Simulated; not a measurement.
# 2H-MoSe2 monolayer in a perpendicular field, part 3 of 4

What dipole does a perpendicular field induce in the 2H-MoSe2 monolayer, and does the gap follow? A positive field points along +c.

Plane-wave DFT, r2SCAN-D4, built-in PAW (the session's first sound run).

So far, gap along the path (eV): 1.56 in steps 3, 4, 5, 6 and 7.

**8. Response, atoms held**

This step: plane-wave DFT, r2SCAN-D4, built-in PAW; response to a field along the normal, atoms held.

The dipoles give the slope, and the difference of two potentials shows where the field is screened.

Numbers from this step:

* equivalent conductor thickness p/(ε₀AE): 5.489 Å
* distance between the outer atoms: 3.311 Å

Table of dipole of the cell by applied field:

```
applied field (V/Å)  dipole of the cell (e·Å)
             -0.300                   -0.0862
             -0.100                   -0.0287
              0.000                    2.6e-6
              0.100                    0.0287
              0.500                     0.144
```

Local field over the applied field, running mean. From the potentials at -0.1 and 0.1 V/Å; running mean over 2.5 Å. Table of local field over applied field by z:

z (Å), local field over applied field and a bar:
```
      4.5      0.999 ##############################
      5.0      0.996 ##############################
      5.5      0.988 ##############################
      6.0      0.964 #############################
      6.5      0.906 ###########################
      7.0      0.792 ########################
      7.5      0.633 ###################
      8.0      0.458 #############
      8.5      0.285 ########
      9.0      0.149 ####
      9.5      0.077 #
     10.0      0.049 
     10.5      0.035 
     11.0      0.039 
     11.5      0.057 #
     12.0      0.096 ##
     12.5      0.194 #####
     13.0      0.349 ##########
     13.5      0.525 ###############
     14.0      0.696 #####################
     14.5      0.842 #########################
     15.0      0.933 ############################
     15.5      0.976 #############################
     16.0      0.992 ##############################
     16.5      0.997 ##############################
     17.0      0.999 ##############################
```

Electrons, planar mean, per unit field. Table of induced electron density by z:

```
z (Å)  induced electron density (e/Å³ per V/Å)
 4.13                                   2.2e-6
 4.53                                   5.5e-6
 4.80                                   1.0e-5
 5.19                                   2.6e-5
 5.59                                   6.5e-5
 5.86                                   1.2e-4
 6.26                                   2.8e-4
 6.66                                   6.5e-4
 6.93                                  0.00109
 7.33                                  0.00211
 7.59                                  0.00292
 7.99                                  0.00352
 8.39                                  0.00204
 8.66                                  0.00111
 9.06                                   8.6e-4
 9.46                                   6.3e-4
 9.72                                  -1.3e-4
10.12                                  -5.8e-4
10.52                                  -1.6e-4
10.79                                   1.6e-4
11.19                                   5.8e-4
11.59                                   1.3e-4
11.85                                  -6.3e-4
12.25                                  -8.6e-4
12.65                                 -0.00111
12.92                                 -0.00204
13.32                                 -0.00352
13.72                                 -0.00292
13.99                                 -0.00211
14.39                                 -0.00109
14.65                                  -6.5e-4
15.05                                  -2.8e-4
15.45                                  -1.2e-4
15.72                                  -6.5e-5
16.12                                  -2.6e-5
16.52                                  -1.0e-5
16.78                                  -5.5e-6
17.18                                  -2.2e-6
```

The smaller of the gaps on the path and on the k-mesh, counted as 0 under 0.03 eV. The gap stays at 1.56 eV for applied field from -0.3 to 0.5 V/Å.

By hand: between -0.1 and 0.1 V/Å the dipole changes by 0.05747 e·Å, a slope of 0.2873 e·Å²/V. A perfect conductor of thickness t has p = ε₀AEt, so t = 180.95 × 0.2873 / 9.473 = 5.49 Å (e/ε₀ = 180.95 V·Å, A in Å²).

The induced dipole is that of a conductor 5.49 Å thick.

**9. Field on, atoms free, field 0.1 V/Å**

This step: plane-wave DFT, r2SCAN-D4, built-in PAW.

Now the atoms may follow the field. A weak field makes forces of meV/Å to tens of meV/Å, so the force tolerance is set well below the usual one.

File input.yaml:

```yaml
crystal:
  lattice:
    - [3.307309034, 0.0, 0.0]
    - [-1.653654517, 2.8642136416, 0.0]
    - [0.0, 0.0, 21.3112499804]
  atoms:
    - { symbol: Se, position: [0.3333333333, 0.6666666667, 0.4223121595] }
    - { symbol: Mo, position: [0.0, 0.0, 0.5] }
    - { symbol: Se, position: [0.3333333333, 0.6666666667, 0.5776878405] }
kpoints:
  mp_grid: { grid: [12, 12, 1] }
hamiltonian:
  xc: r2scan
  dispersion: d4
scf:
  occupations: { method: fermi_dirac, width: 0.05 }
  convergence: { dr2_threshold: 1.0e-10 }
efield:
  axis: 3
  dipole_correction: true
  ramp_position: 0.97
  ramp_width: 0.06
  amplitude: 0.1
relax:
  f_tol: 0.001
  max_steps: 60
output:
  write_potential: true
  write_density: true
  volumetric_format: npy
```

Started as:

```bash
$ dft run input.yaml --threads 4 --pin off --max-ram 6144MiB --backend cpu --events-out ev --progress --plain --runs-dir out
```

Numbers of over 12 decimals in the logs are rounded to 6 here.

What it wrote:

```text
[...]
Crystal: 3 atoms, lattice volume = 201.878 Å³
Basis set: ecut = 500 eV, 5057 PW (Γ), exchange–correlation on 100×100×640 points (64 copies of the dense FFT grid, shifted against one another)
Bands: 28, of which v1, the nominal top of the filled ones, is band 23 counted from 1 (22 counted from 0)
Symmetry: 6 space group operations
k-points: 19 of 144 (time reversal used)
[...]
SCF iter   1: F=—  HF=-15926.376185 eV  |F-HF|=—  |Δ(HF+E_count)|=         —  Δρ=6.90e-3  dr2=2.89e-1  dr2_τ=3.35e-2  ethr=1.77e-3  p=-0.000 e·Å  D=-1.09e-6 V/Å  ΔV_dip=0.00 eV  dr2_dipole=2.80e-2  V_vac-E_F(+/−)=5.42/3.49 eV  ⟨swp⟩=9.5  Hψ=2670  notcnv=0
[...]
SCF iter  14: F=-15926.382223 eV  HF=-15926.382223 eV  |F-HF|=1.09e-11  |Δ(HF+E_count)|=  1.82e-12  Δρ=5.52e-8  dr2=3.68e-12  dr2_τ=1.45e-13  ethr=1.00e-12  p=0.029 e·Å  D=2.57e-2 V/Å  ΔV_dip=-0.55 eV  dr2_dipole=9.63e-14  V_vac-E_F(+/−)=5.44/4.06 eV  ⟨swp⟩=7.0  Hψ=2431  notcnv=0
SCF 1 converged in 14 iterations: F = -15926.382223 eV  dr2 = 3.68e-12
[...]
relax step   1: F+E_penalty+E_count = -15926.38222287 eV  Δ(F+E_penalty+E_count) = +0.000e0 eV  max|allowed force component| = 9.489e-3 eV/Å  Δτ_max = 0.0000 Å  (14 SCF iters, accepted)
[...]
SCF iter   8: F=-15926.382223 eV  HF=-15926.382223 eV  |F-HF|=1.09e-11  |Δ(HF+E_count)|=  2.15e-10  Δρ=1.13e-7  dr2=4.75e-11  dr2_τ=2.37e-12  ethr=1.00e-12  p=0.029 e·Å  D=2.58e-2 V/Å  ΔV_dip=-0.55 eV  dr2_dipole=2.78e-12  V_vac-E_F(+/−)=5.44/4.06 eV  ⟨swp⟩=8.0  Hψ=2891  notcnv=0
SCF 2 converged in 8 iterations: F = -15926.382223 eV  dr2 = 4.75e-11
[...]
relax step   2: F+E_penalty+E_count = -15926.38222336 eV  Δ(F+E_penalty+E_count) = -4.893e-7 eV  max|allowed force component| = 7.926e-3 eV/Å  Δτ_max = 0.0004 Å  (8 SCF iters, accepted)
SCF iter   1: F=—  HF=-15926.382223 eV  |F-HF|=—  |Δ(HF+E_count)|=         —  Δρ=8.40e-6  dr2=1.27e-7  dr2_τ=3.38e-6  ethr=2.75e-9  p=0.029 e·Å  D=2.58e-2 V/Å  ΔV_dip=-0.55 eV  dr2_dipole=1.55e-8  V_vac-E_F(+/−)=5.44/4.06 eV  ⟨swp⟩=2.8  Hψ=1322  notcnv=0  defer=4
[...]
SCF iter   7: F=-15926.382224 eV  HF=-15926.382224 eV  |F-HF|=2.36e-11  |Δ(HF+E_count)|=  2.98e-10  Δρ=2.30e-7  dr2=4.19e-11  dr2_τ=7.71e-12  ethr=1.00e-12  p=0.029 e·Å  D=2.58e-2 V/Å  ΔV_dip=-0.55 eV  dr2_dipole=2.76e-12  V_vac-E_F(+/−)=5.44/4.06 eV  ⟨swp⟩=6.6  Hψ=2994  notcnv=0
SCF 3 converged in 7 iterations: F = -15926.382224 eV  dr2 = 4.19e-11
relax step   3: F+E_penalty+E_count = -15926.38222449 eV  Δ(F+E_penalty+E_count) = -1.128e-6 eV  max|allowed force component| = 4.391e-6 eV/Å  Δτ_max = 0.0002 Å  (7 SCF iters, accepted)
[...]
the band table was solved once a step of the walk had ended and its energy, with any forces and stress, was formed, with the checks that follow a solve (2807 applications of the Hamiltonian). They found nothing against the state; the energy, forces and stress were not computed again (output.eigenvalues in the input reference)
[...]
SCF iter   4: F=-15926.382224 eV  HF=-15926.382224 eV  |F-HF|=3.46e-11  |Δ(HF+E_count)|=  3.64e-12  Δρ=5.50e-8  dr2=1.51e-11  dr2_τ=1.23e-12  ethr=1.00e-12  p=0.029 e·Å  D=2.58e-2 V/Å  ΔV_dip=-0.55 eV  dr2_dipole=1.12e-12  V_vac-E_F(+/−)=5.44/4.06 eV  ⟨swp⟩=6.0  Hψ=2531  notcnv=0
SCF 4 converged in 4 iterations: F = -15926.382224 eV  dr2 = 1.51e-11
[...]
SCF converged after 4 iterations
Free energy (F): -15926.382224 eV
[...]
Internal energy: -15926.382224 eV  (E = F + TS)
E sigma→0 (E₀):  -15926.382224 eV
Fermi energy:    0.451822 eV
Dipole field:    D = 0.025779 V/Å  (p = 0.028760 e·Å, saw-weighted, corrected)
Work function:   not extracted (applied field tilts the vacuum); planar V_es + V_field profile in the machine report
[...]
--- Band table (eV; the first three rows and the last of 19) ---
  k-point 0: bands = [... 19 lower, -2.2454, -1.6029, -1.6029, -0.5461, 2.6935, 2.6935, 2.9436, 2.9436, ... 1 higher]
  k-point 1: bands = [... 19 lower, -2.5405, -1.7645, -1.4220, -0.5829, 2.4556, 2.5537, 2.7939, 2.8469, ... 1 higher]
  k-point 2: bands = [... 19 lower, -2.2676, -2.1496, -1.4171, -0.7635, 1.9513, 2.2352, 2.4414, 3.1917, ... 1 higher]
  k-point 18: bands = [... 19 lower, -3.9161, -3.3956, -2.5742, -0.3288, 1.2280, 2.5082, 2.9610, 4.3718, ... 1 higher]
--- Relaxed structure (3 steps of the walk, 3 accepted, 0 SCFs on fresh bases) ---
  F+E_penalty+E_count = -15926.38222449 eV   max|allowed force component| = 4.391e-6 eV/Å
  atoms:
    - { symbol: Se, position: [0.333333, 0.666667, 0.422318] }
    - { symbol: Mo, position: [0.0, -2.8783559898885975e-17, 0.499989] }
    - { symbol: Se, position: [0.333333, 0.666667, 0.577693] }
```

Run time: 33 s. Hardware: 4 threads of AMD EPYC 7R43, shared host; peak memory 0.96 GiB.

No atom moved by 0.005 Å in the relaxation.

This step gave:

* dipole along the normal: 0.02876 e·Å

The relaxation took 3 steps and lowered the energy by 1.6e-6 eV; the largest force on the free atoms ends at 4.0e-6 eV/Å.

The dipole is 0.0288 e·Å, and the gap on the mesh 1.557 eV.

**10. Relaxing in the field, field -0.1 V/Å**

The opposite sign, again from the field-free geometry; the difference of the two cancels what relaxes without a field.

Changes to input.yaml since step 9:

```diff
@@ -22,3 +22,3 @@
   ramp_width: 0.06
-  amplitude: 0.1
+  amplitude: -0.1
 relax:
```

What it wrote:

```text
[...]
Crystal: 3 atoms, lattice volume = 201.878 Å³
Basis set: ecut = 500 eV, 5057 PW (Γ), exchange–correlation on 100×100×640 points (64 copies of the dense FFT grid, shifted against one another)
Bands: 28, of which v1, the nominal top of the filled ones, is band 23 counted from 1 (22 counted from 0)
Symmetry: 6 space group operations
k-points: 19 of 144 (time reversal used)
[...]
k-point 18: bands = [... 19 lower, -3.9161, -3.3956, -2.5742, -0.3288, 1.2280, 2.5082, 2.9610, 4.3718, ... 1 higher]
--- Relaxed structure (3 steps of the walk, 3 accepted, 0 SCFs on fresh bases) ---
  F+E_penalty+E_count = -15926.38222449 eV   max|allowed force component| = 5.517e-6 eV/Å
  atoms:
    - { symbol: Se, position: [0.333333, 0.666667, 0.422307] }
    - { symbol: Mo, position: [0.0, -2.8783559898885975e-17, 0.500011] }
    - { symbol: Se, position: [0.333333, 0.666667, 0.577682] }
[key lines of the parts left out:]
SCF converged after 2 iterations
Free energy (F): -15926.382224 eV
Fermi energy:    0.451826 eV
Dipole field:    D = -0.025776 V/Å  (p = -0.028757 e·Å, saw-weighted, corrected)
```

Run time: 29 s. Hardware: 4 threads; peak memory 0.95 GiB.

Hardly anything moved in the relaxation; the energy changed by under 0.2 meV an atom.

Numbers from this step:

```yaml
dipole_along_the_normal: -0.02876 e·Å
```

The relaxation took 3 steps and lowered the energy by 1.6e-6 eV; the largest force on the free atoms ends at 6.0e-6 eV/Å.

The dipole is -0.0288 e·Å, and the gap on the mesh 1.557 eV.

**11. Response, atoms relaxed**

This step: plane-wave DFT, r2SCAN-D4, built-in PAW; response to a field along the normal, atoms relaxed.

The same analysis on the two relaxed runs holds the ionic part too; their mesh is coarser, so small differences from the held value can come from that.

This step gave:

| Item | Value |
| --- | --- |
| equivalent conductor thickness p/(ε₀AE) | 5.494 Å |

The dipole of the cell by applied field:

```
applied field (V/Å)  dipole of the cell (e·Å)
            -0.1000                   -0.0288
             0.1000                    0.0288
```

Local field over the applied field, running mean. From the potentials at -0.1 and 0.1 V/Å; running mean over 2.5 Å. The local field over applied field by z:

z (Å), local field over applied field and a bar:
```
      4.5      0.999 ##############################
      5.0      0.996 ##############################
      5.5      0.988 ##############################
      6.0      0.965 #############################
      6.5      0.907 ###########################
      7.0      0.796 ########################
      7.5      0.632 ##################
      8.0      0.453 #############
      8.5      0.264 #######
      9.0      0.126 ##
      9.5      0.076 #
     10.0      0.074 #
     10.5      0.051 
     11.0      0.061 
     11.5      0.075 #
     12.0      0.085 #
     12.5      0.167 ####
     13.0      0.336 #########
     13.5      0.521 ###############
     14.0      0.697 ####################
     14.5      0.846 #########################
     15.0      0.934 ############################
     15.5      0.976 #############################
     16.0      0.992 ##############################
     16.5      0.997 ##############################
     17.0      0.999 ##############################
```

The induced electron density oscillates, so the rows of the table below give means over windows of 0.5 Å about each position, cut where the curve ends. Its maxima inside the range that stand out by 2 % of the span (Å: e/Å³ per V/Å): 7.86: 0.00324, 9.19: 0.00573, 10.12: 0.00339, 11.59: -0.00186, 12.52: 0.00371. Its minima: 8.79: -0.00371, 9.72: 0.00186, 11.19: -0.00339, 12.12: -0.00573, 13.45: -0.00324.

Electrons, planar mean, per unit field. The induced electron density by z; means over each step:

```
z (Å)  induced electron density (e/Å³ per V/Å)
  4.5                                   5.5e-6
  5.0                                   1.8e-5
  5.5                                   5.6e-5
  6.0                                   1.7e-4
  6.5                                   4.9e-4
  7.0                                  0.00126
  7.5                                  0.00252
  8.0                                  0.00293
  8.5                                  -7.7e-4
  9.0                                  0.00106
  9.5                                  0.00362
 10.0                                  0.00273
 10.5                                  0.00137
 11.0                                 -0.00260
 11.5                                 -0.00236
 12.0                                 -0.00453
 12.5                                  0.00172
 13.0                                 -0.00121
 13.5                                 -0.00305
 14.0                                 -0.00203
 14.5                                  -8.9e-4
 15.0                                  -3.3e-4
 15.5                                  -1.1e-4
 16.0                                  -3.6e-5
 16.5                                  -1.1e-5
 17.0                                  -3.8e-6
```

The induced dipole is that of a conductor 5.49 Å thick.

**12. Same geometry, cutoff 420 eV, functional LDA**

This step: plane-wave DFT, LDA, built-in PAW.

The geometry is kept and the functional is LDA; other changes against the main runs: SCF threshold 1.0e-10 → 1.0e-09 eV, cutoff 500 → 420, k-mesh 18×18×1 → 6×6×1 and no dispersion term, which doesn't act on the electrons.

input.yaml, the sections that differ from step 10:

```yaml
kpoints:
  mp_grid: { grid: [6, 6, 1] }
hamiltonian:
  xc: lda
scf:
  occupations: { method: fermi_dirac, width: 0.05 }
  convergence: { dr2_threshold: 1.0e-09 }
efield:
  axis: 3
  dipole_correction: true
  ramp_position: 0.97
  ramp_width: 0.06
  amplitude: 0.1
# crystal, output: as in step 10
# relax: removed
```

What it wrote:

```text
[...]
Crystal: 3 atoms, lattice volume = 201.878 Å³
Basis set: ecut = 420 eV, 4007 PW (Γ)
Bands: 28, of which v1, the nominal top of the filled ones, is band 23 counted from 1 (22 counted from 0)
Symmetry: 6 space group operations
k-points: 7 of 36 (time reversal used)
[...]
SCF iter   1: F=—  HF=-15612.559324 eV  |F-HF|=—  |Δ(HF+E_count)|=         —  Δρ=4.00e-2  dr2=4.71e0  ethr=3.10e-3  p=0.030 e·Å  D=2.70e-2 V/Å  ΔV_dip=-0.58 eV  dr2_dipole=3.37e-5  V_vac-E_F(+/−)=5.95/4.61 eV  ⟨swp⟩=9.9  Hψ=983  notcnv=0
[...]
SCF iter  12: F=-15611.396219 eV  HF=-15611.396219 eV  |F-HF|=1.82e-12  |Δ(HF+E_count)|=  4.82e-10  Δρ=2.75e-7  dr2=7.79e-11  ethr=2.17e-12  p=0.029 e·Å  D=2.60e-2 V/Å  ΔV_dip=-0.56 eV  dr2_dipole=4.98e-13  V_vac-E_F(+/−)=5.53/4.17 eV  ⟨swp⟩=5.4  Hψ=662  notcnv=0
SCF 1 converged in 12 iterations: F = -15611.396219 eV  dr2 = 7.79e-11
[...]
SCF converged after 12 iterations
Free energy (F): -15611.396219 eV
[...]
Internal energy: -15611.396219 eV  (E = F + TS)
E sigma→0 (E₀):  -15611.396219 eV
Entropy (-TS):   -0.000000 eV (-0.000 meV/atom)
Fermi energy:    0.324943 eV
Dipole field:    D = 0.026045 V/Å  (p = 0.029057 e·Å, saw-weighted, corrected)
Work function:   not extracted (applied field tilts the vacuum); planar V_es + V_field profile in the machine report
[...]
--- Band table (eV; the first three rows and the last of 7) ---
  k-point 0: bands = [... 19 lower, -2.2030, -1.5732, -1.5732, -0.6277, 2.4791, 2.4791, 2.7416, 2.7416, ... 1 higher]
  k-point 1: bands = [... 19 lower, -2.2092, -2.0984, -1.3788, -0.8252, 1.6929, 1.9220, 2.2518, 2.9590, ... 1 higher]
  k-point 2: bands = [... 19 lower, -2.8731, -2.0034, -1.4369, -1.3815, 1.5631, 1.6219, 2.6035, 3.5285, ... 1 higher]
  k-point 6: bands = [... 19 lower, -3.7732, -3.3125, -2.4663, -0.4047, 1.0573, 2.2172, 2.7194, 4.0061, ... 1 higher]
```

Run time: 1.7 s. Hardware: 4 threads; peak memory 0.49 GiB; 5.8 s of CPU time.

This step gave:

- dipole along the normal: 0.02906 e·Å

The dipole is 0.0291 e·Å.

**13. Same geometry, cutoff 420 eV, functional LDA (run 2)**

The same run in the opposite field.

Changes to input.yaml since step 12:

```diff
@@ -21,3 +21,3 @@
   ramp_width: 0.06
-  amplitude: 0.1
+  amplitude: -0.1
 output:
```

What it wrote:

```text
[...]
Crystal: 3 atoms, lattice volume = 201.878 Å³
Basis set: ecut = 420 eV, 4007 PW (Γ)
Bands: 28, of which v1, the nominal top of the filled ones, is band 23 counted from 1 (22 counted from 0)
Symmetry: 6 space group operations
k-points: 7 of 36 (time reversal used)
[...]
k-point 0: bands = [... 19 lower, -2.2030, -1.5732, -1.5732, -0.6277, 2.4791, 2.4791, 2.7416, 2.7416, ... 1 higher]
  k-point 1: bands = [... 19 lower, -2.2092, -2.0984, -1.3788, -0.8252, 1.6929, 1.9220, 2.2518, 2.9590, ... 1 higher]
  k-point 2: bands = [... 19 lower, -2.8731, -2.0034, -1.4369, -1.3815, 1.5631, 1.6219, 2.6035, 3.5285, ... 1 higher]
  k-point 6: bands = [... 19 lower, -3.7732, -3.3125, -2.4663, -0.4047, 1.0573, 2.2172, 2.7194, 4.0061, ... 1 higher]
[key lines of the parts left out:]
SCF converged after 12 iterations
Free energy (F): -15611.396219 eV
Fermi energy:    0.324943 eV
Dipole field:    D = -0.026044 V/Å  (p = -0.029056 e·Å, saw-weighted, corrected)
```

It took 2.5 s on 4 threads; peak memory 0.48 GiB; 8.2 s of CPU time.

The dipole is -0.0291 e·Å.

**14. Response at this level**

This step: plane-wave DFT, LDA, built-in PAW; response to a field along the normal, atoms held.

The two signs of the field give the slope at this level.

Numbers from this step:

```yaml
equivalent_conductor_thickness_p_eps_0ae: 5.550 Å
```

The induced dipole is that of a conductor 5.55 Å thick.

(Continued in part 4 of 4.)

[Logs are printed without paths, hosts, clocks, repeated set-up lines and the standing remarks that a program may print on its own settings, such as how far it seeks lower states.]

[Hosts, paths, dates, database ids (printed as entryN), source tags and the programs' standing remarks are cut or masked in the printed files.]

[Maps of the electrostatic potential energy from the program leave out the sawtooth potential of an applied field or a dipole correction, so their vacuum need not be flat; planar profiles and work functions include it.]
